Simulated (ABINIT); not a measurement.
# H2Pb (P-3m1): from the cell to the phonon bands, part 2 of 5

How does H2Pb (P-3m1) vibrate, and is this structure a minimum?

ABINIT 10.8.3; DFT LDA, scalar-relativistic, plane waves, HGH norm-conserving pseudopotentials.

So far. Step 5 (Relaxing the cell and atoms): The volume changes by -1.2 % in this run and stands -44.2 % from the first cell. The relaxed cell has a = 3.622, c = 3.344 Å (conventional setting).

The structure was built from a prototype and need not be the compound's stable phase.

**6. Ground state**

First-order wavefunctions inherit every error of the ground state, hence the very tight tolvrs. Smearing stays on, as the first look found no gap above 0.3 eV.

gs.abi

```
# ground state
tolvrs 1.0d-16
prtden 1
prtwf 1

# basis, mesh and filling
ecut 35.0
ixc 7
ngkpt 9 9 8
nshiftk 1
shiftk 0.0 0.0 0.0
istwfk *1
occopt 7
tsmear 0.01
nband 8
nstep 100
diemac 1000000.0
prtebands 0
prtgsr 0
useylm 1

# cell and atoms
acell 6.845284368 6.845284368 6.318996801
rprim 
    1.0 0.0 0.0
    -0.5000000001 0.8660254037 0.0
    0.0 0.0 1.0
ntypat 2
znucl 82 1
natom 3
typat 1 2 2
xred 
    0.0 0.0 0.0
    1/3 2/3 0.2401526274
    2/3 1/3 0.7598473726
pp_dirpath "./pseudo"
pseudos "Pb.hgh, H.hgh"
```

Run with:

```
$ OMP_NUM_THREADS=1 mpirun -n 4 abinit gs.abi > gs.log
```

Numbers of over 12 decimals in the logs are rounded to 6 here.

gs.abo, the main output file:

```text
[banners, grids, parts of the stress and lines that vanish by symmetry left out]
- input  file    -> gs.abi
- output file    -> gs.abo
- root for input  files -> gsi
[...]
Symmetries : space group P-3 m 1 (#164); Bravais hP (primitive hexag.)
[...]
mpw =        2555          nfft =       57600          nkpt =          81
[...]
== DATASET  1 ==================================================================
[...]
cutoff_energies: {ecut:  35.0, pawecutdg:  -1.0, }
[...]
Exchange-correlation functional for the present dataset will be:
  LDA: Perdew-Wang 92 LSD fit to Ceperley-Alder data - ixc=7
[...]
ETOT  1  -4.739215    -4.739E+00 3.305E-02 1.281E+01
 ETOT  2  -4.748031    -8.816E-03 1.504E-04 4.193E-01
 ETOT  3  -4.748064    -3.349E-05 5.388E-05 1.379E-02
 ETOT  4  -4.748066    -2.036E-06 4.213E-05 1.176E-03
 ETOT  5  -4.748066    -1.054E-07 3.428E-05 4.792E-06
[...]
ETOT 10  -4.748066    -7.550E-14 9.440E-06 4.335E-16
 ETOT 11  -4.748066     5.418E-14 7.002E-06 3.551E-18
 At SCF step   11       vres2   =  3.55E-18 < tolvrs=  1.00E-16 =>converged.
[...]
sigma(1 1)=  1.59912315E-05  sigma(3 2)=  0.00000000E+00
  sigma(2 2)=  1.59912318E-05  sigma(3 1)=  0.00000000E+00
  sigma(3 3)=  1.67678523E-05  sigma(2 1)=  1.32221011E-13
[...]
convergence: {deltae:  5.418E-14, res2:  3.551E-18, residm:  7.002E-06, diffor: null, }
etotal    :  -4.74806619E+00
[...]
sigma(1 1)=  1.59912315E-05  sigma(3 2)=  0.00000000E+00
  sigma(2 2)=  1.59912318E-05  sigma(3 1)=  0.00000000E+00
  sigma(3 3)=  1.67678523E-05  sigma(2 1)=  1.32221011E-13
[...]
- sigma(1 1)=  4.70478275E-01  sigma(3 2)=  0.00000000E+00
- sigma(2 2)=  4.70478282E-01  sigma(3 1)=  0.00000000E+00
- sigma(3 3)=  4.93327246E-01  sigma(2 1)=  3.89007646E-09
[...]
fcart     -2.0979076619E-28 -1.2112275537E-28 -0.0000000000E+00
           strten      1.5991231535E-05  1.5991231758E-05  1.6767852275E-05
================================================================================

[key lines of the parts left out:]
pressure_GPa:  -4.7809E-01
```

It took 14 s on 4 MPI ranks of Arm Neoverse V1, shared host; 54 s of CPU time.

This step gave:

```
pressure : -0.4781 GPa
```

The cell stands at -0.48 GPa: the relaxation ran with a smoothed and higher cutoff, and the difference is a stress of the finite basis.

**7. Zone-centre response**

At q = 0 one unit cell holds all displacements. The response is solved for single atoms along the cell's directions, and symmetry skips those that follow from others. The crystal is treated as a metal, which screens a static field, so no field response is asked.

dfpt_gamma.abi

```

# common to the responses
getwfk_filepath "gso_WFK"
kptopt 2
nqpt 1
qpt 0.0 0.0 0.0
asr 0
chneut 0

# displacements
rfphon 1
rfatpol 1 3
rfdir 1 1 1
tolvrs 1.0d-10
prtwf 0

# basis, mesh and filling
ecut 35.0
ixc 7
ngkpt 9 9 8
nshiftk 1
shiftk 0.0 0.0 0.0
istwfk *1
occopt 7
tsmear 0.01
nband 8
nstep 100
diemac 1000000.0
prtebands 0
prtgsr 0
useylm 1

# cell and atoms
acell 6.845284368 6.845284368 6.318996801
rprim 
    1.0 0.0 0.0
    -0.5000000001 0.8660254037 0.0
    0.0 0.0 1.0
ntypat 2
znucl 82 1
natom 3
typat 1 2 2
xred 
    0.0 0.0 0.0
    1/3 2/3 0.2401526274
    2/3 1/3 0.7598473726
pp_dirpath "./pseudo"
pseudos "Pb.hgh, H.hgh"
```

Run with:

```
$ OMP_NUM_THREADS=1 mpirun -n 4 abinit dfpt_gamma.abi > dfpt_gamma.log
```

dfpt_gamma.abo, the main output file:

```text
[banners, grids, parts of the stress and lines that vanish by symmetry left out]
- input  file    -> dfpt_gamma.abi
- output file    -> dfpt_gamma.abo
- root for input  files -> dfpt_gammai
- root for output files -> dfpt_gammao

 Symmetries : space group P-3 m 1 (#164); Bravais hP (primitive hexag.)
================================================================================
 Values of the parameters that define the memory need of the present run (RF).
     intxc =       0      iscf =       7    lmnmax =      14     lnmax =       6
     mgfft =      40  mpssoang =       3    mqgrid =    3001     natom =       3
  nloc_mem =       1    nspden =       1   nspinor =       1    nsppol =       1
      nsym =      12    n1xccc =       0    ntypat =       2    occopt =       7
   xclevel =       1
-    mband =           8        mffmem =           1         mkmem =          82
-   mkqmem =          82        mk1mem =          82           mpw =        2555
      nfft =       57600          nkpt =         325
- my_mband =           8
================================================================================
================================================================================

--------------------------------------------------------------------------------
------------- Echo of variables that govern the present computation ------------
--------------------------------------------------------------------------------
-
- outvars: echo of selected default values
-   iomode0 =  0 , fftalg0 =312 , wfoptalg0 =  0
-
- outvars: echo of global parameters not present in the input file
-  max_nthreads =    1
-
 -outvars: echo values of preprocessed input variables
 [... echo left out ...]
================================================================================

 chkinp: Checking input parameters for consistency.

[...]
== DATASET  1 ==================================================================
-   mpi_nproc: 4, omp_nthreads: 1 (-1 if OMP is not activated)

--- !DatasetInfo
iteration_state: {dtset: 1, }
dimensions: {natom: 3, nkpt: 325, mband: 8, nsppol: 1, nspinor: 1, nspden: 1, mpw: 2555, }
cutoff_energies: {ecut:  35.0, pawecutdg:  -1.0, }
electrons: {nelect:   6.00000000E+00, charge:   0.00000000E+00, occopt:   7.00000000E+00, tsmear:   1.00000000E-02, }
meta: {optdriver: 1, rfphon: 1, }
...

 mkfilename: getwfk from: gso_WFK

 Exchange-correlation functional for the present dataset will be:
  LDA: Perdew-Wang 92 LSD fit to Ceperley-Alder data - ixc=7
 Citation for XC functional:
  J.P.Perdew and Y.Wang, PRB 45, 13244 (1992)

 Real(R)+Recip(G) space primitive vectors, cartesian coordinates (Bohr,Bohr^-1):
 R(1)=  6.8452844  0.0000000  0.0000000  G(1)=  0.1460860  0.0843428  0.0000000
 R(2)= -3.4226422  5.9281902  0.0000000  G(2)=  0.0000000  0.1686855  0.0000000
 R(3)=  0.0000000  0.0000000  6.3189968  G(3)=  0.0000000  0.0000000  0.1582530
 Unit cell volume ucvol=  2.5642582E+02 bohr^3
 Angles (23,13,12)=  9.00000000E+01  9.00000000E+01  1.20000000E+02 degrees
 setup1 : take into account q-point for computing boxcut.

 getcut: wavevector=  0.0000  0.0000  0.0000  ngfft=  40  40  36
         ecut(hartree)=     35.000   => boxcut(ratio)=   2.13922

--- Pseudopotential description ------------------------------------------------
- pspini: atom type   1  psp file is ./pseudo/Pb.hgh

- pspini: atom type   2  psp file is ./pseudo/H.hgh

   7.42415597E+01                                ecore*ucvol(ha*bohr**3)
--------------------------------------------------------------------------------

 ==>  initialize data related to q vector <==

 The list of irreducible perturbations for this q vector is:
    1)    idir= 1    ipert=   1
    2)    idir= 3    ipert=   1
    3)    idir= 1    ipert=   2
    4)    idir= 3    ipert=   2

[...]
The perturbation idir=   2  ipert=   1 is
 symmetric of a previously calculated perturbation.
 So, its SCF calculation is not needed.

 The perturbation idir=   2  ipert=   2 is
 symmetric of a previously calculated perturbation.
 So, its SCF calculation is not needed.

 The perturbation idir=   1  ipert=   3 is
 symmetric of a previously calculated perturbation.
 So, its SCF calculation is not needed.

 The perturbation idir=   2  ipert=   3 is
 symmetric of a previously calculated perturbation.
 So, its SCF calculation is not needed.

 The perturbation idir=   3  ipert=   3 is
 symmetric of a previously calculated perturbation.
 So, its SCF calculation is not needed.

--------------------------------------------------------------------------------
 Perturbation wavevector (in red.coord.)   0.000000  0.000000  0.000000
 Perturbation : displacement of atom   1   along direction   1
 Found     2 symmetries that leave the perturbation invariant.

[...]
dfpt_looppert : total number of electrons, from k and k+q
  fully or partially occupied states are    6.000000E+00 and    6.000000E+00.
 Initialisation of the first-order wave-functions :
  ireadwf=   0

--- !BeginCycle
iteration_state: {dtset: 1, }
solver: {iscf: 7, nstep: 100, nline: 4, wfoptalg: 0, }
tolerances: {tolvrs: 1.00E-10, }
...

     iter   2DEtotal(Ha)        deltaE(Ha) residm    vres2
-ETOT  1   1.077760     -3.563E+01 1.014E-01 6.885E+03
 ETOT  2 -0.148684     -1.226E+00 2.389E-03 2.080E+02
 ETOT  3 -0.184264     -3.558E-02 8.151E-05 1.162E+00
 ETOT  4 -0.184418     -1.541E-04 4.846E-07 4.997E-03
 ETOT  5 -0.184419     -7.486E-07 1.663E-09 1.055E-05
[...]
At SCF step    8       vres2   =  8.58E-12 < tolvrs=  1.00E-10 =>converged.
[...]
Mean square residual over all n,k,spin=   19.316E-17; max=  19.091E-16

 Thirteen components of 2nd-order total energy (hartree) are
 1,2,3: 0th-order hamiltonian combined with 1st-order wavefunctions
     kin0=   4.02974519E+01 eigvalue=   1.99422822E+00  local=  -2.01157287E+01
 4,5,6: 1st-order hamiltonian combined with 1st and 0th-order wfs
 loc psp =  -5.54566874E+00  Hartree=   4.80871104E+00     xc=  -4.09467414E+00
 note that "loc psp" includes a xc core correction that could be resolved
 7,8,9: eventually, occupation + non-local contributions
    edocc=   5.55716849E+00     enl0=   8.44865007E+00   enl1=  -6.82459451E+01
 1-9 gives the relaxation energy (to be shifted if some occ is /=2.0)
   erelax=  -3.68958070E+01
 10,11,12 Non-relaxation  contributions : frozen-wavefunctions and Ewald
 fr.local=  -4.59137915E+00 fr.nonlo=   3.20895059E+01  Ewald=   9.21326107E+00
 13,14 Frozen wf xc core corrections (1) and (2)
 frxc 1  =   0.00000000E+00  frxc 2 =   0.00000000E+00
 Resulting in :
 2DEtotal=   -0.1844192175E+00 Ha. Also 2DEtotal=   -0.501830255956E+01 eV
    (2DErelax=   -3.6895806992E+01 Ha. 2DEnonrelax=    3.6711387774E+01 Ha)
    (  non-var. 2DEtotal :   -1.8441914473E-01 Ha)

[...]
Perturbation wavevector (in red.coord.)   0.000000  0.000000  0.000000
 Perturbation : displacement of atom   1   along direction   3
 Found     6 symmetries that leave the perturbation invariant.

[...]
dfpt_looppert : total number of electrons, from k and k+q
  fully or partially occupied states are    6.000000E+00 and    6.000000E+00.
 Initialisation of the first-order wave-functions :
  ireadwf=   0

--- !BeginCycle
iteration_state: {dtset: 1, }
solver: {iscf: 7, nstep: 100, nline: 4, wfoptalg: 0, }
tolerances: {tolvrs: 1.00E-10, }
...

     iter   2DEtotal(Ha)        deltaE(Ha) residm    vres2
-ETOT  1   2.977480     -2.801E+01 1.677E-01 1.118E+04
[...]
At SCF step    9       vres2   =  6.47E-12 < tolvrs=  1.00E-10 =>converged.
[...]
Mean square residual over all n,k,spin=   10.394E-18; max=  27.055E-17

 Thirteen components of 2nd-order total energy (hartree) are
 1,2,3: 0th-order hamiltonian combined with 1st-order wavefunctions
     kin0=   3.40537944E+01 eigvalue=   1.59534855E+00  local=  -1.69742094E+01
 4,5,6: 1st-order hamiltonian combined with 1st and 0th-order wfs
 loc psp =  -6.47797186E+00  Hartree=   3.82497479E+00     xc=  -3.16618521E+00
 note that "loc psp" includes a xc core correction that could be resolved
 7,8,9: eventually, occupation + non-local contributions
    edocc=   3.87484096E+00     enl0=   7.18700746E+00   enl1=  -5.43131712E+01
 1-9 gives the relaxation energy (to be shifted if some occ is /=2.0)
   erelax=  -3.03955715E+01
 10,11,12 Non-relaxation  contributions : frozen-wavefunctions and Ewald
 fr.local=   3.27660389E+00 fr.nonlo=   2.77542626E+01  Ewald=  -4.77351069E-02
 13,14 Frozen wf xc core corrections (1) and (2)
 frxc 1  =   0.00000000E+00  frxc 2 =   0.00000000E+00
 Resulting in :
 2DEtotal=    0.5875598914E+00 Ha. Also 2DEtotal=    0.159883191480E+02 eV
    (2DErelax=   -3.0395571476E+01 Ha. 2DEnonrelax=    3.0983131368E+01 Ha)
    (  non-var. 2DEtotal :    5.8755984624E-01 Ha)

[...]
Perturbation wavevector (in red.coord.)   0.000000  0.000000  0.000000
 Perturbation : displacement of atom   2   along direction   1
 The set of symmetries contains only one element for this perturbation.

[...]
dfpt_looppert : total number of electrons, from k and k+q
  fully or partially occupied states are    6.000000E+00 and    6.000000E+00.
 Initialisation of the first-order wave-functions :
  ireadwf=   0

--- !BeginCycle
iteration_state: {dtset: 1, }
solver: {iscf: 7, nstep: 100, nline: 4, wfoptalg: 0, }
tolerances: {tolvrs: 1.00E-10, }
...

     iter   2DEtotal(Ha)        deltaE(Ha) residm    vres2
-ETOT  1   2.381885     -4.616E+01 4.041E-01 8.605E+03
[...]
At SCF step    8       vres2   =  4.92E-11 < tolvrs=  1.00E-10 =>converged.
[...]
Mean square residual over all n,k,spin=   18.321E-17; max=  34.002E-16

 Thirteen components of 2nd-order total energy (hartree) are
 1,2,3: 0th-order hamiltonian combined with 1st-order wavefunctions
     kin0=   5.03958013E+01 eigvalue=   3.78595221E-01  local=  -1.12442868E+01
 4,5,6: 1st-order hamiltonian combined with 1st and 0th-order wfs
 loc psp =  -9.59800449E+01  Hartree=   9.45425526E+00     xc=  -5.90167896E+00
 note that "loc psp" includes a xc core correction that could be resolved
 7,8,9: eventually, occupation + non-local contributions
    edocc=   4.54101502E+00     enl0=   3.66321524E-01   enl1=   0.00000000E+00
 1-9 gives the relaxation energy (to be shifted if some occ is /=2.0)
   erelax=  -4.79900224E+01
 10,11,12 Non-relaxation  contributions : frozen-wavefunctions and Ewald
 fr.local=   4.32902347E+01 fr.nonlo=   0.00000000E+00  Ewald=   5.24731749E+00
 13,14 Frozen wf xc core corrections (1) and (2)
 frxc 1  =   0.00000000E+00  frxc 2 =   0.00000000E+00
 Resulting in :
 2DEtotal=    0.5475298277E+00 Ha. Also 2DEtotal=    0.148990456239E+02 eV
    (2DErelax=   -4.7990022390E+01 Ha. 2DEnonrelax=    4.8537552218E+01 Ha)
    (  non-var. 2DEtotal :    5.4752974807E-01 Ha)

[...]
Perturbation wavevector (in red.coord.)   0.000000  0.000000  0.000000
 Perturbation : displacement of atom   2   along direction   3
 Found     6 symmetries that leave the perturbation invariant.

--------------------------------------------------------------------------------

--------------------------------------------------------------------------------

 dfpt_looppert : total number of electrons, from k and k+q
  fully or partially occupied states are    6.000000E+00 and    6.000000E+00.
 Initialisation of the first-order wave-functions :
  ireadwf=   0

--- !BeginCycle
iteration_state: {dtset: 1, }
solver: {iscf: 7, nstep: 100, nline: 4, wfoptalg: 0, }
tolerances: {tolvrs: 1.00E-10, }
...

     iter   2DEtotal(Ha)        deltaE(Ha) residm    vres2
-ETOT  1   1.818445     -3.887E+01 2.342E-01 6.317E+03
[...]
ETOT  9  0.631573     -7.816E-14 6.640E-15 1.731E-10
 ETOT 10  0.631573     -1.087E-12 4.891E-17 3.687E-12

 At SCF step   10       vres2   =  3.69E-12 < tolvrs=  1.00E-10 =>converged.
[...]
Mean square residual over all n,k,spin=   39.909E-19; max=  48.911E-18

 Thirteen components of 2nd-order total energy (hartree) are
 1,2,3: 0th-order hamiltonian combined with 1st-order wavefunctions
     kin0=   4.22100700E+01 eigvalue=   3.05602051E-01  local=  -9.04366508E+00
 4,5,6: 1st-order hamiltonian combined with 1st and 0th-order wfs
 loc psp =  -8.01232152E+01  Hartree=   7.42274082E+00     xc=  -4.89600517E+00
 note that "loc psp" includes a xc core correction that could be resolved
 7,8,9: eventually, occupation + non-local contributions
    edocc=   3.84730319E+00     enl0=   2.15561823E-01   enl1=   0.00000000E+00
 1-9 gives the relaxation energy (to be shifted if some occ is /=2.0)
   erelax=  -4.00616076E+01
 10,11,12 Non-relaxation  contributions : frozen-wavefunctions and Ewald
 fr.local=   3.98521730E+01 fr.nonlo=   0.00000000E+00  Ewald=   8.41007345E-01
 13,14 Frozen wf xc core corrections (1) and (2)
 frxc 1  =   0.00000000E+00  frxc 2 =   0.00000000E+00
 Resulting in :
 2DEtotal=    0.6315727054E+00 Ha. Also 2DEtotal=    0.171859688303E+02 eV
    (2DErelax=   -4.0061607598E+01 Ha. 2DEnonrelax=    4.0693180303E+01 Ha)
    (  non-var. 2DEtotal :    6.3157270345E-01 Ha)

[...]
---- first-order wavefunction calculations are completed ----

 ==> Compute Derivative Database <==

 [... matrices left out ...]
  Phonon wavevector (reduced coordinates) :  0.00000  0.00000  0.00000
 Phonon energies in Hartree :
  -1.040059E-03 -1.040059E-03 -1.325786E-06 -1.325783E-06  1.495438E-06
   2.010807E-03  3.634942E-03  3.713553E-03  3.713553E-03
 Phonon frequencies in cm-1    :
- -2.282666E+02 -2.282666E+02 -2.909764E-01 -2.909757E-01  3.282107E-01
-  4.413211E+02  7.977776E+02  8.150308E+02  8.150308E+02

== END DATASET(S) ==============================================================
================================================================================

 -outvars: echo values of variables after computation
            acell      6.8452843680E+00  6.8452843680E+00  6.3189968010E+00 Bohr
           etotal      6.3157270545E-01
            fcart      0.0000000000E+00  0.0000000000E+00  0.0000000000E+00
           strten      0.0000000000E+00  0.0000000000E+00  0.0000000000E+00
================================================================================
```

It took 77 s on 4 MPI ranks.

Numbers from this step:

| Property | Result |
| --- | --- |
| largest acoustic frequency at the zone centre before the sum rule | 0.33 cm⁻¹ |
| highest optical zone-centre mode (no LO-TO term) | 815.0 cm⁻¹ |
| lowest optical zone-centre mode | -228.3 cm⁻¹ |

The acoustic modes at Γ come out as far as 0.3 cm⁻¹ from zero, where they should vanish, a small numerical error. The lowest optical mode is imaginary, 228i cm⁻¹, an instability at this level and on this k mesh.

(Continued in part 3 of 5.)

[Host names and launcher messages were left out of these logs when they were recorded.]

[Logs are printed without paths, hosts, clocks, repeated set-up lines and the standing remarks that a program may print on its own settings, such as how far it seeks lower states.]

[Hosts, paths, dates, database ids (printed as entryN), source tags and the programs' standing remarks are cut or masked in the printed files.]
